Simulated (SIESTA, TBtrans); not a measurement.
# Green-function transport: pyrimidinedithiolate between adatoms on two Au(111) faces, 3 x 3 cell, part 2 of 3

Aim: how much does the transmission of pyrimidinedithiolate between adatoms on two Au(111) faces, 3 x 3 cell hang on the level of theory, and what does each level cost? The current runs along the third cell vector; the first and last atoms are layers of the leads.

SIESTA 5.4.2 and TBtrans 5.4.2; PBE, numerical atomic orbitals (DZP), PseudoDojo norm-conserving files converted to PSML; other levels are named step by step (the session's first sound run).

So far. Step 2 (One principal layer of the lead): SIESTA lists orbital radii in bohr. The longest on the lead's atoms, 6.13 bohr, is 3.24 Å, so two such orbitals overlap up to 6.49 Å; the nearest atoms of layers two apart are 9.78 Å apart. The projectors of the pseudopotentials let the Hamiltonian reach a little farther than the overlap.

**3. The junction at zero bias, case PBE, DZP**

This step: PBE, numerical atomic orbitals (DZP), PseudoDojo norm-conserving files converted to PSML; periodic run of the junction (SIESTA 5.4.2).

The junction runs as a periodic cell, and its Hamiltonian is saved for the transmission.

DEV.fdf reads:

```
SystemLabel DEV
NumberOfAtoms 84
NumberOfSpecies 5
%block ChemicalSpeciesLabel
  1 79 Au
  2 16 S
  3 6 C
  4 7 N
  5 1 H
%endblock ChemicalSpeciesLabel
LatticeConstant 1.0 Ang
%block LatticeVectors
  8.845906 0.000000 0.000000
  4.422953 7.660779 0.000000
  0.000000 0.000000 30.360947
%endblock LatticeVectors
AtomicCoordinatesFormat Ang
%block AtomicCoordinatesAndAtomicSpecies
  0.000000 0.000000 1.203775 1
  1.474318 2.553593 1.203775 1
  2.948635 5.107186 1.203775 1
  2.948635 0.000000 1.203775 1
  4.422953 2.553593 1.203775 1
  5.897271 5.107186 1.203775 1
  5.897271 0.000000 1.203775 1
  7.371588 2.553593 1.203775 1
  8.845906 5.107186 1.203775 1
  1.474318 0.851198 3.611326 1
  2.948635 3.404791 3.611326 1
  4.422953 5.958384 3.611326 1
  4.422953 0.851198 3.611326 1
  5.897271 3.404791 3.611326 1
  7.371588 5.958384 3.611326 1
  7.371588 0.851198 3.611326 1
  8.845906 3.404791 3.611326 1
  10.320223 5.958384 3.611326 1
  2.948635 1.702395 6.018877 1
  4.422953 4.255988 6.018877 1
  5.897271 6.809581 6.018877 1
  5.897271 1.702395 6.018877 1
  7.371588 4.255988 6.018877 1
  8.845906 6.809581 6.018877 1
  8.845906 1.702395 6.018877 1
  10.320223 4.255988 6.018877 1
  11.794541 6.809581 6.018877 1
  4.422953 2.553593 8.185672 1
  2.747727 1.780466 9.641091 2
  2.707082 1.992483 11.393011 3
  3.735755 2.654056 11.949625 4
  1.662154 1.486521 12.065986 4
  3.686873 2.806054 13.292015 3
  1.669933 1.669347 13.405047 3
  4.526950 3.353315 13.711500 5
  0.809129 1.252481 13.921974 5
  2.671152 2.323963 14.092011 3
  2.629137 2.542703 15.842127 2
  4.422953 2.553593 17.360173 1
  1.474318 0.851198 19.526969 1
  2.948635 3.404791 19.526969 1
  4.422953 5.958384 19.526969 1
  4.422953 0.851198 19.526969 1
  5.897271 3.404791 19.526969 1
  7.371588 5.958384 19.526969 1
  7.371588 0.851198 19.526969 1
  8.845906 3.404791 19.526969 1
  10.320223 5.958384 19.526969 1
  2.948635 1.702395 21.934520 1
  4.422953 4.255988 21.934520 1
  5.897271 6.809581 21.934520 1
  5.897271 1.702395 21.934520 1
  7.371588 4.255988 21.934520 1
  8.845906 6.809581 21.934520 1
  8.845906 1.702395 21.934520 1
  10.320223 4.255988 21.934520 1
  11.794541 6.809581 21.934520 1
  0.000000 0.000000 24.342070 1
  1.474318 2.553593 24.342070 1
  2.948635 5.107186 24.342070 1
  2.948635 0.000000 24.342070 1
  4.422953 2.553593 24.342070 1
  5.897271 5.107186 24.342070 1
  5.897271 0.000000 24.342070 1
  7.371588 2.553593 24.342070 1
  8.845906 5.107186 24.342070 1
  1.474318 0.851198 26.749621 1
  2.948635 3.404791 26.749621 1
  4.422953 5.958384 26.749621 1
  4.422953 0.851198 26.749621 1
  5.897271 3.404791 26.749621 1
  7.371588 5.958384 26.749621 1
  7.371588 0.851198 26.749621 1
  8.845906 3.404791 26.749621 1
  10.320223 5.958384 26.749621 1
  2.948635 1.702395 29.157171 1
  4.422953 4.255988 29.157171 1
  5.897271 6.809581 29.157171 1
  5.897271 1.702395 29.157171 1
  7.371588 4.255988 29.157171 1
  8.845906 6.809581 29.157171 1
  8.845906 1.702395 29.157171 1
  10.320223 4.255988 29.157171 1
  11.794541 6.809581 29.157171 1
%endblock AtomicCoordinatesAndAtomicSpecies
XC.Functional GGA
XC.Authors PBE
PAO.BasisSize DZP
PAO.EnergyShift 0.01 Ry
PAO.SplitNorm 0.15
Mesh.Cutoff 300 Ry
ElectronicTemperature 300 K
Spin non-polarized
MaxSCFIterations 200
SCF.MustConverge true
SCF.DM.Tolerance 0.0001
SCF.H.Tolerance 0.001 eV
SCF.Mixer.Method Pulay
SCF.Mixer.Weight 0.05
SCF.Mixer.History 10
WriteMullikenPop 1
%block kgrid.MonkhorstPack
  4 0 0 0.0
  0 4 0 0.0
  0 0 2 0.0
%endblock kgrid.MonkhorstPack
%block TS.Elecs
  Left
  Right
%endblock TS.Elecs
%block TS.Elec.Left
  HS ELEC.TSHS
  chemical-potential Left
  semi-inf-direction -A3
  electrode-position 1
  bulk false
  Eta 0.0001 eV
  Out-of-core true
  tbt.Out-of-core false
%endblock TS.Elec.Left
%block TS.Elec.Right
  HS ELEC.TSHS
  chemical-potential Right
  semi-inf-direction +A3
  electrode-position end -1
  bulk false
  Eta 0.0001 eV
  Out-of-core true
  tbt.Out-of-core false
%endblock TS.Elec.Right
%block TS.ChemPots
  Left
  Right
%endblock TS.ChemPots
%block TS.ChemPot.Left
  mu V/2
  contour.eq
    begin
      C-Left
      T-Left
    end
%endblock TS.ChemPot.Left
%block TS.Contour.C-Left
  part circle
  from -130.0 eV + V/2 to -10 kT + V/2
  points 40
  method g-legendre
%endblock TS.Contour.C-Left
%block TS.Contour.T-Left
  part tail
  from prev to inf
  points 10
  method g-fermi
%endblock TS.Contour.T-Left
%block TS.ChemPot.Right
  mu -V/2
  contour.eq
    begin
      C-Right
      T-Right
    end
%endblock TS.ChemPot.Right
%block TS.Contour.C-Right
  part circle
  from -130.0 eV - V/2 to -10 kT - V/2
  points 40
  method g-legendre
%endblock TS.Contour.C-Right
%block TS.Contour.T-Right
  part tail
  from prev to inf
  points 10
  method g-fermi
%endblock TS.Contour.T-Right
TS.Elecs.Neglect.Principal true
TS.Contours.Eq.Pole 2.5 eV
%block TS.Contours.nEq
  neq
%endblock TS.Contours.nEq
%block TS.Contour.nEq.neq
  part line
  from -|V|/2 - 5 kT to |V|/2 + 5 kT
  delta 0.02 eV
  method mid-rule
%endblock TS.Contour.nEq.neq
SaveElectrostaticPotential true
DM.UseSaveDM true
SolutionMethod diagon
TS.HS.Save true
```

The run is started by

```sh
$ OMP_NUM_THREADS=1 mpirun -n 4 siesta DEV.fdf > dzp.scf0.out
```

What it wrote:

```text
[set-up: chosen lines alone; mixer, timer, moment and ruler lines and repeats of a warning are left out throughout]
                           *  WELCOME TO SIESTA  *
reinit: Reading from file DEV.fdf
reinit: System Label: DEV
Semicore shell(s) with  8 electrons included in the valence for Au
# WARNING: This information might be incomplete!
siesta: System type = bulk
initatomlists: Number of atoms, orbitals, and projectors:     84  1520  1944
redata: Spin configuration                          = none
redata: Mesh Cutoff                                 =   300.0000 Ry
redata: Max. number of SCF Iter                     =      200
Total number of electrons:  1446.000000
siesta: k-grid: Number of k-points = 23
Attempting to read DM from file... Failed...
InitMesh: MESH = 80 x 80 x 320 = 2048000
InitMesh: Mesh cutoff (required, used) =   300.000   301.395 Ry
[...]
iscf     Eharris(eV)        E_KS(eV)     FreeEng(eV)     dDmax    Ef(eV) dHmax(eV)
   scf:    1  -297849.205892  -299358.693761  -299358.755336  1.934326  0.187394 84.489349
   scf:    2  -294965.398549  -298617.087757  -298617.188211  1.107404 -0.787324109.592084
   scf:    3  -298871.745059  -299813.232536  -299813.318964  0.924632 -0.741885 45.469514
   scf:    4  -300109.633797  -300059.578892  -300059.668629  0.388516 -1.744134 15.501206
   scf:    5  -300069.601634  -300073.913186  -300074.010646  0.097047 -1.795414 13.458167
   scf:    6  -300113.835738  -300100.245607  -300100.354972  0.323272 -1.887167 10.527384
   scf:    7  -299872.419039  -300059.455304  -300059.543258  0.822189 -2.630335 44.438655
   scf:    8  -300182.453829  -300157.125972  -300157.190675  0.385285 -2.568498  8.116288
   scf:    9  -300165.513980  -300163.700041  -300163.765432  0.287497 -2.685295  2.629499
   scf:   10  -300164.343176  -300164.080882  -300164.145628  0.019188 -2.704809  1.794986
   scf:   11  -300164.413804  -300164.317632  -300164.382818  0.020835 -2.714204  0.706813
   scf:   12  -300164.393402  -300164.368430  -300164.433868  0.014214 -2.722859  0.298380
   scf:   13  -300164.379096  -300164.375451  -300164.440928  0.006220 -2.726155  0.376810
   scf:   14  -300164.404217  -300164.393702  -300164.459037  0.007915 -2.732436  0.134827
   scf:   15  -300164.395062  -300164.394492  -300164.459828  0.001091 -2.735121  0.141794
   scf:   16  -300164.400129  -300164.397644  -300164.463061  0.002505 -2.739379  0.092750
   scf:   17  -300164.398947  -300164.398465  -300164.463910  0.000672 -2.738845  0.061491
   scf:   18  -300164.402634  -300164.400760  -300164.466396  0.003495 -2.744855  0.024270
   scf:   19  -300164.401215  -300164.401000  -300164.466670  0.000326 -2.745747  0.021782
   scf:   20  -300164.401614  -300164.401331  -300164.467109  0.001006 -2.748225  0.012026
   scf:   21  -300164.401451  -300164.401411  -300164.467244  0.000557 -2.749802  0.011231
   scf:   22  -300164.401424  -300164.401421  -300164.467287  0.000308 -2.750978  0.006124
   scf:   23  -300164.401431  -300164.401427  -300164.467302  0.000134 -2.751679  0.003037
   scf:   24  -300164.401432  -300164.401431  -300164.467310  0.000124 -2.752055  0.002270
   scf:   25  -300164.401434  -300164.401432  -300164.467312  0.000071 -2.752182  0.001478
   scf:   26  -300164.401442  -300164.401437  -300164.467314  0.000090 -2.752470  0.001367
   scf:   27  -300164.401442  -300164.401440  -300164.467315  0.000049 -2.752605  0.001350
   scf:   28  -300164.401438  -300164.401439  -300164.467316  0.000040 -2.752735  0.000696
SCF Convergence by DM+H criterion
max |DM_out - DM_in|         :     0.0000398602
max |H_out - H_in|      (eV) :     0.0006960115
SCF cycle converged after 28 iterations
[...]
siesta: E_KS(eV) =          -300164.4014
[...]
Max    2.465008    constrained
[...]
[... cut ...]
[...]
siesta: Final energy (eV):
siesta:  Band Struct. =  -48231.671715
siesta:       Kinetic =   86581.006965
siesta:       Hartree =  764765.445692
siesta:         Edftu =       0.000000
siesta:       Eso     =       0.000000
siesta:    Ext. field =       0.000000
siesta:         Exch. =  -49901.390215
siesta:         Corr. =   -3093.081432
siesta:     Bulk bias =       0.000000
siesta:   Exch.-corr. =  -52994.471646
siesta:  Ion-electron =-1626121.910844
siesta:       Ion-ion =  527605.528394
siesta:       Ekinion =       0.000000
siesta: D3 dispersion =       0.000000
siesta:         Total = -300164.401439
siesta:         Fermi =      -2.752735
[...]
WARNING: BASIS_ENTHALPY and BASIS_HARRIS_ENTHALPY files are deprecated. They will be removed in future releases.
[...]
dhscf: Vacuum level (max, mean) =    2.632128    2.097277 eV
[...]
Job completed
Job completed
```

It took 45 min on 4 MPI ranks of Arm Neoverse V1, shared host; peak memory 1.7 GiB.

Numbers from this step:

| Property | Result |
| --- | --- |
| free energy | -300164.4673 eV |
| Fermi energy | -2.753 eV |
| orbitals | 1520 |

This run is periodic; the leads' self-energies come in only at the next step. The largest force on an atom between the electrode layers is 2.6 eV/Å, so this geometry lies well off its minimum at this level.

**4. Transmission at zero bias, case PBE, DZP**

This step: PBE, numerical atomic orbitals (DZP), PseudoDojo norm-conserving files converted to PSML; Hamiltonian of the periodic cell between leads' self-energies (TBtrans 5.4.2).

With the Hamiltonian fixed, the transmission follows on an energy grid along the real axis; no further self-consistency is needed.

TBT.fdf reads:

```
TS.Voltage 0 eV
TBT.HS DEV.TSHS
%block TBT.k
  4 0 0 0.0
  0 4 0 0.0
  0 0 1 0.0
%endblock TBT.k
%block TBT.Contour.line
  from -1.02 eV to 1.02 eV
  delta 0.04 eV
  method mid-rule
%endblock TBT.Contour.line
TBT.T.Bulk true
TBT.DOS.Gf true
TBT.T.Eig 3
TBT.Elecs.Eta 0.0001 eV
%include DEV.fdf
```

The run is started by

```sh
$ OMP_NUM_THREADS=1 mpirun -n 4 tbtrans TBT.fdf > dzp.tbt0.out
```

What it wrote:

```text
[set-up: chosen lines alone; mixer, timer, moment and ruler lines and repeats of a warning are left out throughout]
                           *  WELCOME TO TBtrans  *
reinit: Reading from file TBT.fdf
reinit: System Label: DEV
tbt: Number of transport k-points = 10
tbt: Electronic temperature (reference)             =  300.0000 K
tbt: No applied bias
tbt:           >> Electrodes <<
tbt: >> Left
tbt:   Chemical shift                               =    0.000000 eV
tbt:   Electronic temperature                       =  300.000000 K
tbt:   Electrode self-energy imaginary Eta          =  0.1000E-03 eV
tbt: >> Right
tbt:   Chemical shift                               =    0.000000 eV
tbt:   Electronic temperature                       =  300.000000 K
tbt:   Electrode self-energy imaginary Eta          =  0.1000E-03 eV
ts:              >> TBtrans contour <<
 Left principal cell is perfect!
 Right principal cell is perfect!
Region (30): [A]-device
  [ 28 -- 57 ]
  [ 1 -- 27 ]
  [ 28 -- 32 ]
  [ 58 -- 84 ]
  [ 40 -- 57 ]
Region (3): [TRI] device region
tbt: [memory] sum of electrode and sparse: 52.231 MB
tbt: Estimated file size of DEV.TBT.nc: 2.983 MB
[...]
Currents (ensure entire Fermi function window):
Left -> Right, V [V] / I [A]:  0.00000     V /  0.00000     A
Left -> Right, V [V] / P [W]:  0.00000     V /  0.00000     W
```

Wall time 31 min (4 MPI ranks); peak memory 0.64 GiB.

Numbers from this step:

| Quantity | Value |
| --- | --- |
| transmission at the Fermi level | 0.4053 |
| open channels of the lead | 7.685 |
| conductance | 0.4372 G₀ |
| thermopower | 60.70 μV/K |

One spin. Transmission against energy, zero at the Fermi level:

| energy (eV) | transmission |
| --- | --- |
| -1.000 | 1.16 |
| -0.920 | 0.589 |
| -0.880 | 0.465 |
| -0.800 | 0.397 |
| -0.720 | 0.471 |
| -0.640 | 0.748 |
| -0.600 | 0.974 |
| -0.560 | 1.06 |
| -0.520 | 0.854 |
| -0.440 | 0.422 |
| -0.360 | 0.311 |
| -0.320 | 0.332 |
| -0.240 | 0.513 |
| -0.160 | 0.880 |
| -0.120 | 0.960 |
| -0.040 | 0.601 |
| 0.000 | 0.405 |
| 0.040 | 0.275 |
| 0.120 | 0.144 |
| 0.160 | 0.110 |
| 0.240 | 0.0729 |
| 0.320 | 0.0781 |
| 0.360 | 0.0862 |
| 0.440 | 0.0383 |
| 0.520 | 0.0220 |
| 0.600 | 0.0169 |
| 0.640 | 0.0153 |
| 0.720 | 0.0130 |
| 0.800 | 0.0115 |
| 0.880 | 0.0104 |
| 0.920 | 0.00992 |
| 1.000 | 0.00924 |

At the mean Fermi level; k in fractions of b1, b2. Transmission by k:

| k1 | k2 | weight | t |
| --- | --- | --- | --- |
| -0.25 | 6.80e-18 | 0.125 | 0.4423 |
| 0 | 0 | 0.0625 | 0.6319 |
| 0.5 | -1.36e-17 | 0.0625 | 0.3204 |
| -0.25 | 0.25 | 0.125 | 0.3201 |
| 0 | 0.25 | 0.125 | 0.4262 |
| 0.25 | 0.25 | 0.125 | 0.4521 |
| 0.5 | 0.25 | 0.125 | 0.4177 |
| -0.25 | 0.5 | 0.125 | 0.3821 |
| 0 | 0.5 | 0.0625 | 0.281 |
| 0.5 | 0.5 | 0.0625 | 0.3712 |

One spin. Open channels of the lead against energy, zero at the Fermi level:

energy (eV), open channels of the lead and a bar from the least value:
```
   -1.000       5.69 
   -0.920       5.69 
   -0.880       5.69 
   -0.800       5.69 
   -0.720       5.69 
   -0.640       5.69 
   -0.600       5.81 ##
   -0.520       5.81 ##
   -0.440       6.56 #############
   -0.360       6.56 #############
   -0.320       7.68 ##############################
   -0.240       7.68 ##############################
   -0.160       7.68 ##############################
   -0.120       7.68 ##############################
   -0.040       7.68 ##############################
    0.000       7.68 ##############################
    0.040       7.68 ##############################
    0.120       7.68 ##############################
    0.160       7.68 ##############################
    0.240       7.31 ########################
    0.320       7.31 ########################
    0.360       7.31 ########################
    0.440       7.31 ########################
    0.520       7.31 ########################
    0.600       7.31 ########################
    0.640       7.31 ########################
    0.720       7.31 ########################
    0.800       7.31 ########################
    0.880       7.31 ########################
    0.920       7.31 ########################
    1.000       7.31 ########################
```

Table of eigenchannel transmission by energy, zero at the Fermi level:

| energy (eV) | channel 1 | channel 2 | channel 3 |
| --- | --- | --- | --- |
| -1.000 | 0.961 | 0.200 | 5.2e-5 |
| -0.960 | 0.641 | 0.198 | 4.9e-5 |
| -0.880 | 0.275 | 0.190 | 4.4e-5 |
| -0.840 | 0.243 | 0.167 | 4.2e-5 |
| -0.800 | 0.261 | 0.136 | 4.1e-5 |
| -0.720 | 0.371 | 0.100 | 3.7e-5 |
| -0.680 | 0.483 | 0.0914 | 3.6e-5 |
| -0.640 | 0.661 | 0.0865 | 3.5e-5 |
| -0.560 | 0.969 | 0.0870 | 3.2e-5 |
| -0.520 | 0.763 | 0.0911 | 3.1e-5 |
| -0.440 | 0.310 | 0.112 | 2.9e-5 |
| -0.400 | 0.213 | 0.126 | 2.8e-5 |
| -0.360 | 0.195 | 0.117 | 2.8e-5 |
| -0.280 | 0.325 | 0.0730 | 2.7e-5 |
| -0.240 | 0.451 | 0.0622 | 2.7e-5 |
| -0.200 | 0.626 | 0.0580 | 2.7e-5 |
| -0.120 | 0.932 | 0.0281 | 2.7e-5 |
| -0.080 | 0.810 | 0.0208 | 2.6e-5 |
| -0.040 | 0.584 | 0.0170 | 2.6e-5 |
| 0.000 | 0.391 | 0.0143 | 2.6e-5 |
| 0.040 | 0.263 | 0.0124 | 2.6e-5 |
| 0.080 | 0.184 | 0.0108 | 2.5e-5 |
| 0.120 | 0.134 | 0.00953 | 2.5e-5 |
| 0.200 | 0.0794 | 0.00769 | 2.3e-5 |
| 0.240 | 0.0652 | 0.00771 | 2.1e-5 |
| 0.280 | 0.0627 | 0.00829 | 2.0e-5 |
| 0.360 | 0.0787 | 0.00745 | 1.8e-5 |
| 0.400 | 0.0584 | 0.00543 | 1.8e-5 |
| 0.440 | 0.0348 | 0.00350 | 1.7e-5 |
| 0.520 | 0.0199 | 0.00208 | 1.8e-5 |
| 0.560 | 0.0171 | 0.00185 | 1.9e-5 |
| 0.640 | 0.0137 | 0.00158 | 2.1e-5 |
| 0.680 | 0.0125 | 0.00149 | 2.1e-5 |
| 0.720 | 0.0116 | 0.00141 | 2.1e-5 |
| 0.800 | 0.0102 | 0.00129 | 1.9e-5 |
| 0.840 | 0.00960 | 0.00124 | 1.9e-5 |
| 0.880 | 0.00913 | 0.00120 | 1.8e-5 |
| 0.960 | 0.00840 | 0.00113 | 1.7e-5 |
| 1.000 | 0.00812 | 0.00111 | 1.6e-5 |

The conductance is 0.437 G0. The largest eigenchannels at the Fermi level pass 0.39 and 0.014 (means over the transverse mesh). By hand: With G0 = 2e²/h = 77.48 µS, G = 0.437 × 77.48 µS = 33.9 µS, a resistance of 29.5 kΩ a cell. Mott's formula S = −(π²k²T/3e) d ln T/dE has the factor 7.33 µV/K × eV at 300 K; T(−0.05 eV) = 0.6588 and T(+0.05 eV) = 0.2552 give a slope of -9.48 per eV and S ≈ 69.5 µV/K, against 60.7 from the full integral.

(Continued in part 3 of 3.)

[Logs are printed without paths, hosts, clocks, repeated set-up lines and the standing remarks that a program may print on its own settings, such as how far it seeks lower states.]

[Hosts, paths, dates, database ids (printed as entryN), source tags and the programs' standing remarks are cut or masked in the printed files.]

[The hand estimate by Mott's formula is printed only where it lies within 25 % of the full integral.]
